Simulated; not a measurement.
# Decaying states in the gap of Cs2SnN2, part 2 of 3

A new crystal, Cs2SnN2: structure, gap and complex bands. It is built by putting Cs for Li, Sn for Hf in the Li2HfN2 structure of space group P-3m1, with the volume rescaled by atomic radii. The parent structure comes from the Materials Project.

LDA DFT, plane waves, PAW files (the session's first sound run).

So far, gap on path (eV): step 3 (the bulk crystal and its band edges) 0.356.

The structure was built from a prototype and need not be the compound's stable phase.

### Step 4. Decaying states in the gap

This step: LDA DFT, plane waves, PAW files; complex bands by layer matching along the plane's normal.

The same crystal is laid in a cell whose first two vectors span the (100) plane (indices of the standard conventional cell, whose axes can be ordered otherwise than in the bulk input). At fixed energy and wavevector in the plane the solver finds all kz, real and complex. A few wavevectors are listed, (0, 0), (-0.0885, 0) and (0.1771, 0) in units of the plane's reciprocal vectors; the slowest state needn't be among them.

Contents of input.yaml:

```yaml
crystal:
  lattice:
    - [3.46437789, 0.0, 0.0]
    - [0.0, 10.032126457, 0.0]
    - [1.732188945, 0.0, 3.000239261]
  atoms:
    - { symbol: Cs, position: [0.6666666667, 0.3016831524, 0.6666666667] }
    - { symbol: Cs, position: [0.3333333333, 0.6983168476, 0.3333333333] }
    - { symbol: Sn, position: [0.0, 0.0, 0.0] }
    - { symbol: "N", position: [0.6666666667, 0.8881681458, 0.6666666667] }
    - { symbol: "N", position: [0.3333333333, 0.1118318542, 0.3333333333] }
kpoints:
  mp_grid: { grid: [8, 4, 8] }
scf:
  occupations: { method: fixed }
hamiltonian:
  xc: lda
output:
  eigenvalues: true
  transmission:
    leads: [[0, 0]]
    kpoints: [[0.0, 0.0], [-0.0885, 0.0], [0.1771, 0.0]]
    e_range: [-1.0, 1.36]
    de: 0.05
```

Run with:

```bash
$ dft run input.yaml --threads 2 --pin off --max-ram 4096MiB --backend cpu --events-out ev --progress --plain --runs-dir out
```

Elapsed: 68 s, on 2 threads of Intel Xeon Platinum 8175M at 2.50GHz (Skylake/Cascade Lake), shared host; peak memory 1 GiB; 2.2 min of CPU time.

This step gave:

| Quantity | Value |
| --- | --- |
| level to which the leads are filled | 0.1881 eV from the Fermi level |
| decay constant at the filling level, zone centre | 0.0893 Å⁻¹ |
| decay constant at the filling level, slowest listed point | 0.0893 Å⁻¹ |

K parallel (0, 0); values up to 1.5 1/Å, a degenerate pair printed once or twice; energies at which all values exceed this have no row. The Im kz of the slowest decaying states by energy, zero at the highest filled level on the SCF mesh:

| energy (eV) | decay 1 (Å⁻¹) | decay 2 (Å⁻¹) | decay 3 (Å⁻¹) | decay 4 (Å⁻¹) |
| --- | --- | --- | --- | --- |
| -1.000 | 0.119 | 0.271 | 0.305 | 0.636 |
| -0.900 | 0.292 | 0.294 | 0.629 | 0.631 |
| -0.750 | 0.067 | 0.0987 | 0.276 | 0.313 |
| -0.650 | 0.0805 | 0.101 | 0.261 | 0.322 |
| -0.550 | 0.0343 | 0.0747 | 0.244 | 0.328 |
| -0.400 | 0.108 | 0.209 | 0.332 | 0.531 |
| -0.300 | 0.126 | 0.172 | 0.325 | 0.332 |
| -0.200 | 0.106 | 0.142 | 0.253 | 0.330 |
| -0.050 | 0.141 | 0.155 | 0.324 | 0.433 |
| 0.000 | 0.127 | 0.174 | 0.322 | 0.465 |
| 0.050 | 0.104 | 0.117 | 0.185 | 0.319 |
| 0.200 | 0.0893 | 0.200 | 0.208 | 0.310 |
| 0.300 | 0.0607 | 0.220 | 0.237 | 0.303 |
| 0.400 | 0.229 | 0.264 | 0.295 | 0.425 |
| 0.550 | 0.241 | 0.279 | 0.296 | 0.385 |
| 0.650 | 0.247 | 0.266 | 0.314 | 0.355 |
| 0.750 | 0.249 | 0.252 | 0.323 | 0.329 |
| 0.900 | 0.214 | 0.258 | 0.264 | 0.350 |
| 1.000 | 0.179 | 0.213 | 0.261 | 0.362 |
| 1.100 | 0.120 | 0.139 | 0.263 | 0.374 |
| 1.250 | 0.119 | 0.265 | 0.355 | 0.391 |
| 1.350 | 0.0765 | 0.152 | 0.265 | 0.340 |

K parallel (0, 0). The Re kz of states that move upwards by energy, zero at the highest filled level on the SCF mesh:

| energy (eV) | channel 1 (Å⁻¹) | channel 2 (Å⁻¹) | channel 3 (Å⁻¹) | channel 4 (Å⁻¹) |
| --- | --- | --- | --- | --- |
| -1.000 | -0.287 | -0.131 | -0.0807 | - |
| -0.900 | -0.954 | -0.237 | -0.0537 | -0.0334 |
| -0.750 | -0.832 | -0.173 | - | - |
| -0.650 | -0.774 | -0.125 | - | - |
| -0.550 | -0.722 | -0.0380 | - | - |
| -0.400 | -0.647 | 0.210 | - | - |
| -0.300 | -0.594 | 0.362 | - | - |
| -0.200 | -0.536 | - | - | - |
| -0.050 | -0.419 | 0.174 | - | - |
| 0.000 | -0.336 | 0.267 | - | - |
| 0.050 | - | - | - | - |
| 0.200 | - | - | - | - |
| 0.300 | - | - | - | - |
| 0.400 | 0.0354 | - | - | - |
| 0.550 | 0.101 | - | - | - |
| 0.650 | 0.133 | - | - | - |
| 0.750 | 0.163 | - | - | - |
| 0.900 | 0.211 | - | - | - |
| 1.000 | 0.248 | - | - | - |
| 1.100 | 0.301 | - | - | - |
| 1.250 | -0.875 | 0.686 | - | - |
| 1.350 | - | - | - | - |

K parallel (-0.0885, 0); values up to 1.5 1/Å, a degenerate pair printed once or twice; energies at which all values exceed this have no row. Table of Im kz of the slowest decaying states by energy, zero at the highest filled level on the SCF mesh:

| energy (eV) | decay 1 (Å⁻¹) | decay 2 (Å⁻¹) | decay 3 (Å⁻¹) | decay 4 (Å⁻¹) |
| --- | --- | --- | --- | --- |
| -1.000 | 0.0561 | 0.293 | 0.303 | 0.439 |
| -0.900 | 0.0615 | 0.237 | 0.317 | 0.427 |
| -0.750 | 0.0856 | 0.341 | 0.404 | 0.507 |
| -0.650 | 0.0340 | 0.361 | 0.386 | 0.457 |
| -0.550 | 0.0150 | 0.369 | 0.385 | 0.394 |
| -0.400 | 0.0368 | 0.224 | 0.348 | 0.422 |
| -0.300 | 0.0925 | 0.123 | 0.272 | 0.396 |
| -0.200 | 0.120 | 0.212 | 0.236 | 0.417 |
| -0.050 | 0.146 | 0.292 | 0.433 | 0.488 |
| 0.000 | 0.154 | 0.302 | 0.436 | 0.496 |
| 0.050 | 0.0992 | 0.160 | 0.310 | 0.439 |
| 0.200 | 0.173 | 0.212 | 0.324 | 0.444 |
| 0.300 | 0.177 | 0.251 | 0.328 | 0.446 |
| 0.400 | 0.179 | 0.280 | 0.328 | 0.446 |
| 0.550 | 0.175 | 0.313 | 0.322 | 0.445 |
| 0.650 | 0.104 | 0.224 | 0.314 | 0.332 |
| 0.750 | 0.246 | 0.304 | 0.348 | 0.439 |
| 0.900 | 0.268 | 0.280 | 0.368 | 0.407 |
| 1.000 | 0.258 | 0.280 | 0.377 | 0.380 |
| 1.100 | 0.228 | 0.289 | 0.344 | 0.389 |
| 1.250 | 0.145 | 0.285 | 0.300 | 0.391 |
| 1.350 | 0.132 | 0.233 | 0.306 | 0.384 |

K parallel (-0.0885, 0). Table of Re kz of states that move upwards by energy, zero at the highest filled level on the SCF mesh:

| energy (eV) | channel 1 (Å⁻¹) | channel 2 (Å⁻¹) | channel 3 (Å⁻¹) | channel 4 (Å⁻¹) |
| --- | --- | --- | --- | --- |
| -1.000 | -0.432 | - | - | - |
| -0.900 | -0.376 | - | - | - |
| -0.750 | -0.298 | -0.0737 | 0.200 | - |
| -0.650 | -0.877 | -0.0290 | - | - |
| -0.550 | -0.782 | -0.228 | 0.386 | - |
| -0.400 | -0.627 | 0.600 | - | - |
| -0.300 | -0.678 | - | - | - |
| -0.200 | -0.562 | - | - | - |
| -0.050 | -0.429 | 0.0669 | - | - |
| 0.000 | -0.357 | 0.194 | - | - |
| 0.050 | - | - | - | - |
| 0.200 | - | - | - | - |
| 0.300 | - | - | - | - |
| 0.400 | - | - | - | - |
| 0.550 | - | - | - | - |
| 0.650 | - | - | - | - |
| 0.750 | 0.0208 | - | - | - |
| 0.900 | 0.135 | - | - | - |
| 1.000 | 0.181 | - | - | - |
| 1.100 | 0.227 | - | - | - |
| 1.250 | 0.327 | - | - | - |
| 1.350 | 0.649 | - | - | - |

K parallel (0.1771, 0); values up to 1.5 1/Å, a degenerate pair printed once or twice; energies at which all values exceed this have no row. Table of Im kz of the slowest decaying states by energy, zero at the highest filled level on the SCF mesh:

| energy (eV) | decay 1 (Å⁻¹) | decay 2 (Å⁻¹) | decay 3 (Å⁻¹) | decay 4 (Å⁻¹) |
| --- | --- | --- | --- | --- |
| -1.000 | 0.0758 | 0.287 | 0.438 | 0.507 |
| -0.900 | 0.111 | 0.291 | 0.411 | 0.505 |
| -0.800 | 0.120 | 0.296 | 0.380 | 0.502 |
| -0.700 | 0.0147 | 0.113 | 0.300 | 0.341 |
| -0.600 | 0.0873 | 0.291 | 0.302 | 0.498 |
| -0.550 | 0.0595 | 0.258 | 0.303 | 0.497 |
| -0.450 | 0.152 | 0.302 | 0.495 | 0.569 |
| -0.350 | 0.136 | 0.298 | 0.492 | 0.562 |
| -0.250 | 0.0626 | 0.291 | 0.489 | 0.555 |
| -0.150 | 0.107 | 0.150 | 0.277 | 0.486 |
| -0.050 | 0.130 | 0.218 | 0.254 | 0.483 |
| 0.000 | 0.140 | 0.240 | 0.254 | 0.480 |
| 0.050 | 0.145 | 0.152 | 0.258 | 0.271 |
| 0.150 | 0.166 | 0.246 | 0.285 | 0.305 |
| 0.200 | 0.172 | 0.272 | 0.296 | 0.319 |
| 0.300 | 0.180 | 0.309 | 0.314 | 0.343 |
| 0.400 | 0.186 | 0.327 | 0.336 | 0.363 |
| 0.500 | 0.189 | 0.337 | 0.357 | 0.376 |
| 0.600 | 0.190 | 0.344 | 0.374 | 0.375 |
| 0.700 | 0.188 | 0.348 | 0.370 | 0.389 |
| 0.800 | 0.182 | 0.350 | 0.363 | 0.403 |
| 0.900 | 0.170 | 0.349 | 0.355 | 0.415 |
| 0.950 | 0.161 | 0.348 | 0.351 | 0.421 |
| 1.050 | 0.132 | 0.342 | 0.343 | 0.421 |
| 1.150 | 0.0401 | 0.332 | 0.335 | 0.417 |
| 1.250 | 0.125 | 0.322 | 0.323 | 0.412 |
| 1.350 | 0.180 | 0.307 | 0.312 | 0.406 |

K parallel (0.1771, 0). Table of Re kz of states that move upwards by energy, zero at the highest filled level on the SCF mesh:

| energy (eV) | channel 1 (Å⁻¹) | channel 2 (Å⁻¹) | channel 3 (Å⁻¹) | channel 4 (Å⁻¹) |
| --- | --- | --- | --- | --- |
| -1.000 | -0.110 | - | - | - |
| -0.900 | -0.0725 | - | - | - |
| -0.800 | -0.0377 | - | - | - |
| -0.700 | - | - | - | - |
| -0.600 | 0.0144 | - | - | - |
| -0.550 | 0.0357 | - | - | - |
| -0.450 | -0.344 | 0.0752 | 0.528 | - |
| -0.350 | -0.701 | -0.273 | 0.125 | 0.624 |
| -0.250 | -0.982 | -0.601 | 0.702 | - |
| -0.150 | -0.472 | - | - | - |
| -0.050 | -0.297 | - | - | - |
| 0.000 | -0.131 | - | - | - |
| 0.050 | - | - | - | - |
| 0.150 | - | - | - | - |
| 0.200 | - | - | - | - |
| 0.300 | - | - | - | - |
| 0.400 | - | - | - | - |
| 0.500 | - | - | - | - |
| 0.600 | - | - | - | - |
| 0.700 | - | - | - | - |
| 0.800 | - | - | - | - |
| 0.900 | - | - | - | - |
| 0.950 | - | - | - | - |
| 1.050 | - | - | - | - |
| 1.150 | - | - | - | - |
| 1.250 | 0.323 | - | - | - |
| 1.350 | 0.424 | - | - | - |

At the listed wavevectors the last open channel is at +0.00 eV and the next at +0.40 eV on the grid. At +0.20 eV, the grid energy nearest the filling level (the middle of the gap on the SCF mesh), the slowest state at the listed wavevectors decays with κ = 0.0893 Å⁻¹, its amplitude falling by e over 11 Å. Through 1 nm of this crystal that state's transmission falls by exp(−2 × 0.0893 Å⁻¹ × 10 Å) = 0.17.

### Step 5. Decay over the two-dimensional zone

The listed points could miss the slowest state, so one energy near mid-gap is solved on a mesh of 10×4.

Edit input.yaml of step 4 so:

```diff
@@ -19,6 +19,2 @@
   eigenvalues: true
-  transmission:
-    leads: [[0, 0]]
-    kpoints: [[0.0, 0.0], [-0.0885, 0.0], [0.1771, 0.0]]
-    e_range: [-1.0, 1.36]
-    de: 0.05
+  transmission: { leads: [[0, 0]], kmesh: [10, 4], e_range: [0.18, 0.19], de: 0.05 }
```

Wall time 31 s (2 threads); peak memory 0.95 GiB.

Numbers from this step:

```yaml
least_decay_constant_on_the_mesh: 0.0937 Å⁻¹
```

Slowest decay constant (1/Å; 0 where a channel is open) over k1 and k2. At 0.1800 eV from the Fermi level.

Ten even steps from '0' (0.094) to '9' (0.217):
```
8878767878
9986606689
8878767878
7789797987
```
Columns: k1 (b1) from -0.5 to 0.4; rows upwards: k2 (b2) from -0.5 to 0.25.

The least value on the mesh is 0.0937 Å⁻¹ at +0.18 eV. At that energy the listed points give about 0.0935 Å⁻¹ by interpolation, so the mesh holds no clearly slower state.

### Step 6. Band edges at another level, cutoff 1142.88 eV

This step: LDA DFT, plane waves, norm-conserving files.

The edges again with norm-conserving files, at the same atoms. Against that run the cutoff is 1143 eV against 420.

Contents of input.yaml:

```yaml
crystal:
  lattice:
    - [3.4643778904, 0.0, 0.0]
    - [-1.7321889452, 3.0002392614, 0.0]
    - [0.0, 0.0, 10.0321264574]
  atoms:
    - { symbol: Cs, position: [0.6666666667, 0.3333333333, 0.3016831524] }
    - { symbol: Cs, position: [0.3333333333, 0.6666666667, 0.6983168476] }
    - { symbol: Sn, position: [0.0, 0.0, 0.0] }
    - { symbol: "N", position: [0.6666666667, 0.3333333333, 0.8881681458] }
    - { symbol: "N", position: [0.3333333333, 0.6666666667, 0.1118318542] }
kpoints:
  mp_grid: { grid: [8, 8, 4] }
  band_path: { path: [VBM, CBM], npoints: 30 }
scf:
  occupations: { method: fixed }
hamiltonian:
  xc: lda
  pseudopotentials: { kind: nc }
output:
  eigenvalues: true
```

The job ended after 41 s (2 threads; peak memory 0.67 GiB; 82 s of CPU time).

Numbers from this step:

```
free energy        : -3976.8722 eV
Fermi energy       : 10.48 eV
gap on the k-mesh  : 0.3623 eV
gap on path        : 0.3430 eV, by band count; negative where bands overlap
direct gap on path : 0.5023 eV
```

The electronic bands at the labelled points (eV, zero at the Fermi level (highest filled level under fixed occupations); v1 is the highest filled band, c1 the lowest empty one):

| point | v4 | v3 | v2 | v1 | c1 | c2 | c3 | c4 |
| --- | --- | --- | --- | --- | --- | --- | --- | --- |
| VBM | -1.56 | -0.73 | -0.63 | 0.02 | 1.18 | 2.75 | 3.07 | 3.43 |
| halfway | -1.13 | -0.61 | -0.54 | -0.06 | 0.73 | 2.52 | 2.59 | 3.22 |
| CBM | -0.88 | -0.56 | -0.56 | -0.14 | 0.36 | 2.38 | 2.42 | 3.26 |

The searched edges give 0.343 eV, against 0.362 eV on the mesh.

### Step 7. Complex bands at another level, cutoff 1142.88 eV

This step: LDA DFT, plane waves, norm-conserving files; complex bands by layer matching along the plane's normal.

The complex bands at that level, over its own gap, at (0, 0) and (-0.0885, 0).

Contents of input.yaml:

```yaml
crystal:
  lattice:
    - [3.46437789, 0.0, 0.0]
    - [0.0, 10.032126457, 0.0]
    - [1.732188945, 0.0, 3.000239261]
  atoms:
    - { symbol: Cs, position: [0.6666666667, 0.3016831524, 0.6666666667] }
    - { symbol: Cs, position: [0.3333333333, 0.6983168476, 0.3333333333] }
    - { symbol: Sn, position: [0.0, 0.0, 0.0] }
    - { symbol: "N", position: [0.6666666667, 0.8881681458, 0.6666666667] }
    - { symbol: "N", position: [0.3333333333, 0.1118318542, 0.3333333333] }
kpoints:
  mp_grid: { grid: [8, 4, 8] }
scf:
  occupations: { method: fixed }
hamiltonian:
  xc: lda
  pseudopotentials: { kind: nc }
output:
  eigenvalues: true
  transmission:
    leads: [[0, 0]]
    kpoints: [[0.0, 0.0], [-0.0885, 0.0]]
    e_range: [-1.0, 1.34]
    de: 0.05
```

It took 11 min on 2 threads; peak memory 3.2 GiB; 19 min of CPU time.

This step gave:

* level to which the leads are filled: 0.1811 eV from the Fermi level
* decay constant at the filling level, zone centre: 0.08565 Å⁻¹
* decay constant at the filling level, slowest listed point: 0.0856 Å⁻¹

K parallel (0, 0); values up to 1.5 1/Å, a degenerate pair printed once or twice; energies at which all values exceed this have no row. The Im kz of the slowest decaying states by energy, zero at the highest filled level on the SCF mesh:

| energy (eV) | decay 1 (Å⁻¹) | decay 2 (Å⁻¹) | decay 3 (Å⁻¹) | decay 4 (Å⁻¹) |
| --- | --- | --- | --- | --- |
| -1.000 | 0.107 | 0.275 | 0.305 | 0.637 |
| -0.900 | 0.295 | 0.295 | 0.627 | 0.632 |
| -0.750 | 0.0655 | 0.0944 | 0.277 | 0.315 |
| -0.650 | 0.0779 | 0.0927 | 0.262 | 0.324 |
| -0.550 | 0.0536 | 0.245 | 0.329 | 0.579 |
| -0.400 | 0.110 | 0.210 | 0.333 | 0.496 |
| -0.300 | 0.127 | 0.174 | 0.246 | 0.333 |
| -0.200 | 0.108 | 0.143 | 0.271 | 0.331 |
| -0.100 | 0.147 | 0.327 | 0.395 | 0.524 |
| 0.000 | 0.123 | 0.178 | 0.322 | 0.463 |
| 0.050 | 0.102 | 0.114 | 0.188 | 0.320 |
| 0.150 | 0.0964 | 0.175 | 0.204 | 0.314 |
| 0.250 | 0.0725 | 0.216 | 0.218 | 0.307 |
| 0.400 | 0.231 | 0.263 | 0.295 | 0.423 |
| 0.500 | 0.239 | 0.284 | 0.285 | 0.397 |
| 0.600 | 0.246 | 0.272 | 0.303 | 0.369 |
| 0.700 | 0.251 | 0.256 | 0.320 | 0.338 |
| 0.850 | 0.224 | 0.258 | 0.283 | 0.341 |
| 0.950 | 0.194 | 0.238 | 0.261 | 0.354 |
| 1.050 | 0.148 | 0.178 | 0.264 | 0.365 |
| 1.200 | 0.0985 | 0.266 | 0.362 | 0.382 |
| 1.300 | 0.0316 | 0.143 | 0.266 | 0.347 |

K parallel (0, 0). Table of Re kz of states that move upwards by energy, zero at the highest filled level on the SCF mesh:

| energy (eV) | channel 1 (Å⁻¹) | channel 2 (Å⁻¹) | channel 3 (Å⁻¹) | channel 4 (Å⁻¹) |
| --- | --- | --- | --- | --- |
| -1.000 | -0.281 | -0.129 | -0.0797 | - |
| -0.900 | -0.940 | -0.233 | -0.0526 | -0.0331 |
| -0.800 | -0.857 | -0.189 | - | - |
| -0.700 | -0.796 | -0.144 | - | - |
| -0.650 | -0.769 | -0.118 | - | - |
| -0.550 | -0.717 | 0.0367 | - | - |
| -0.450 | -0.668 | 0.163 | - | - |
| -0.350 | -0.617 | 0.290 | - | - |
| -0.250 | -0.563 | - | - | - |
| -0.150 | -0.501 | - | - | - |
| -0.100 | -0.464 | 0.103 | - | - |
| 0.000 | -0.337 | 0.262 | - | - |
| 0.100 | - | - | - | - |
| 0.200 | - | - | - | - |
| 0.300 | - | - | - | - |
| 0.400 | 0.0445 | - | - | - |
| 0.450 | 0.0692 | - | - | - |
| 0.550 | 0.106 | - | - | - |
| 0.650 | 0.137 | - | - | - |
| 0.750 | 0.167 | - | - | - |
| 0.850 | 0.198 | - | - | - |
| 0.950 | 0.233 | - | - | - |
| 1.000 | 0.254 | - | - | - |
| 1.100 | 0.311 | - | - | - |
| 1.200 | -0.938 | 0.640 | - | - |
| 1.300 | - | - | - | - |

K parallel (-0.0885, 0); values up to 1.5 1/Å, a degenerate pair printed once or twice; energies at which all values exceed this have no row. Im kz of the slowest decaying states against energy, zero at the highest filled level on the SCF mesh:

| energy (eV) | decay 1 (Å⁻¹) | decay 2 (Å⁻¹) | decay 3 (Å⁻¹) | decay 4 (Å⁻¹) |
| --- | --- | --- | --- | --- |
| -1.000 | 0.0562 | 0.286 | 0.305 | 0.440 |
| -0.800 | 0.142 | 0.334 | 0.413 | 0.521 |
| -0.600 | 0.0118 | 0.373 | 0.377 | 0.418 |
| -0.400 | 0.0353 | 0.0463 | 0.191 | 0.349 |
| -0.200 | 0.122 | 0.214 | 0.243 | 0.418 |
| 0.000 | 0.155 | 0.305 | 0.437 | 0.494 |
| 0.200 | 0.173 | 0.211 | 0.325 | 0.445 |
| 0.400 | 0.179 | 0.279 | 0.328 | 0.446 |
| 0.600 | 0.125 | 0.213 | 0.318 | 0.321 |
| 0.800 | 0.256 | 0.295 | 0.353 | 0.433 |
| 1.000 | 0.255 | 0.281 | 0.375 | 0.377 |
| 1.200 | 0.175 | 0.299 | 0.304 | 0.390 |

K parallel (-0.0885, 0). The Re kz of states that move upwards by energy, zero at the highest filled level on the SCF mesh:

| energy (eV) | channel 1 (Å⁻¹) | channel 2 (Å⁻¹) | channel 3 (Å⁻¹) | channel 4 (Å⁻¹) |
| --- | --- | --- | --- | --- |
| -1.000 | -0.427 | - | - | - |
| -0.900 | -0.372 | - | - | - |
| -0.800 | -0.321 | -0.102 | 0.146 | - |
| -0.700 | -0.927 | -0.0456 | - | - |
| -0.650 | -0.865 | -0.0245 | - | - |
| -0.550 | -0.774 | -0.222 | 0.397 | - |
| -0.450 | -0.690 | -0.155 | 0.0670 | 0.518 |
| -0.350 | -0.886 | - | - | - |
| -0.250 | -0.599 | - | - | - |
| -0.150 | -0.518 | - | - | - |
| -0.100 | -0.476 | - | - | - |
| 0.000 | -0.356 | 0.190 | - | - |
| 0.100 | - | - | - | - |
| 0.200 | - | - | - | - |
| 0.300 | - | - | - | - |
| 0.400 | - | - | - | - |
| 0.450 | - | - | - | - |
| 0.550 | - | - | - | - |
| 0.650 | - | - | - | - |
| 0.750 | 0.0422 | - | - | - |
| 0.850 | 0.116 | - | - | - |
| 0.950 | 0.164 | - | - | - |
| 1.000 | 0.186 | - | - | - |
| 1.100 | 0.234 | - | - | - |
| 1.200 | 0.294 | - | - | - |
| 1.300 | 0.578 | - | - | - |

At the listed wavevectors the last open channel is at +0.00 eV and the next at +0.40 eV on the grid. At +0.20 eV, the grid energy nearest the filling level (the middle of the gap on the SCF mesh), the slowest state at the listed wavevectors decays with κ = 0.0856 Å⁻¹, its amplitude falling by e over 12 Å; the first such run, plane (100), gave 0.0893 Å⁻¹ over as many of its listed wavevectors.

[end of part 2 of 3]

[Logs are printed without paths, hosts, clocks, repeated set-up lines and the standing remarks that a program may print on its own settings, such as how far it seeks lower states.]

[Hosts, paths, dates, database ids (printed as entryN), source tags and the programs' standing remarks are cut or masked in the printed files.]

[New means built here by substitution; the compound itself may be known and measured.]
